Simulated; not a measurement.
# KCaF3 (model cell, started as cubic perovskite with Ca in the octahedra), mode at q = (-0.5, -0.5, -0.5) of 112.6i cm⁻¹, pattern of space group no. 140: energy from the parent against largest atomic shift, fitted and tested on a withheld row

System: KCaF3 (model cell, started as cubic perovskite with Ca in the octahedra), mode at q = (-0.5, -0.5, -0.5) of 112.6i cm⁻¹, pattern of space group no. 140, 2 K, 2 Ca and 6 F in the cell. Cell as run: a = 6.110, b = 6.110, c = 6.110 Å, angles 90.0, 60.0, 60.0°, 10 atoms. From the study “KCaF3 (model cell, started as cubic perovskite with Ca in the octahedra): a soft mode frozen in”.

Method: DFT LDA, scalar-relativistic, plane waves, PAW. Settings shared by all rows: cutoff 420 eV. Of the 5 patterns followed to their end from this parent, this one ends 3.55 meV/atom above the lowest, Imma. Another end point lies within 1 meV/atom; how such a difference moves with mesh and cutoff was not tested. Each path keeps the symmetry of its pattern, so a lower phase may lie along a pattern not tried. The starting cell was built on a prototype and not taken from a measurement, so the phase need not exist.

The table, with one value held back:

```
largest atomic shift (Å)  energy from the parent (meV/atom)
                       0                               0.00
                    0.04                              -0.28
                    0.08                              -1.12
                    0.14                              -3.35
                    0.22                              -7.80
                    0.32                                  ?
                    0.45                             -22.92
                     0.6                             -24.59
```

**Question.** Fit the rows given and predict the energy from the parent at largest atomic shift = 0.32 Å.

**Law.** Measured from the parent, where it is zero, the energy is expanded in even powers of the amplitude, as for a mode whose two signs are alike. In symbols, E = c2 u² + c4 u⁴ + c6 u⁶, with energy from the parent in meV/atom.

**Fit.** Least squares on 6 rows gives c2 = -177.139, c4 = 333.196 and c6 = -85.7834.

```
largest atomic shift (Å)  computed      fit  computed − fit
                    0.04     -0.28   -0.283           0.003
                    0.08     -1.12   -1.120           0.000
                    0.14     -3.35   -3.345          -0.005
                    0.22     -7.80   -7.803           0.003
                    0.45    -22.92  -22.920           0.000
                     0.6    -24.59  -24.590           0.000
```

The quadratic term is negative, so the parent is unstable along this mode; the fit's minimum lies at u = 0.548 Å, 25.5 meV/atom down.

**Prediction.** At largest atomic shift = 0.32 Å the law predicts -14.737 meV/atom. The computed value is -14.73 meV/atom, within one unit of its last digit of the prediction. The row lies between fitted rows, so this is an interpolation. The miss is of the size of the rounding of the printed values.

Wall times in the study that this comes from, which may hold more runs than are used here (LDA, KCaF3, cutoff 420 eV), all on 4 threads of Arm Neoverse V1, shared host:

| run | atoms | k-mesh | q-mesh | runs | wall time |
| --- | --- | --- | --- | --- | --- |
| SCF | 5 | 4×4×4 | – | 1 | 1 s |
| cell relaxation | 5 | 4×4×4 | – | 1 | 3.3 s |
| cell relaxation | 5 | 6×6×6 | – | 1 | 2.1 s |
| cell relaxation | 5 | 8×8×8 | – | 1 | 3 s |
| DFPT phonons | 5 | 8×8×8 | – | 1 | 54 s |
| DFPT phonons | 5 | 8×8×8 | 4×4×4 | 1 | 12 min |
| SCF | 10 | 6×6×6 | – | 8 | 3.1 to 4.2 s each |

[Logs are printed without paths, hosts, clocks, repeated set-up lines and the standing remarks that a program may print on its own settings, such as how far it seeks lower states.]

[Hosts, paths, dates, database ids (printed as entryN), source tags and the programs' standing remarks are cut or masked in the printed files.]
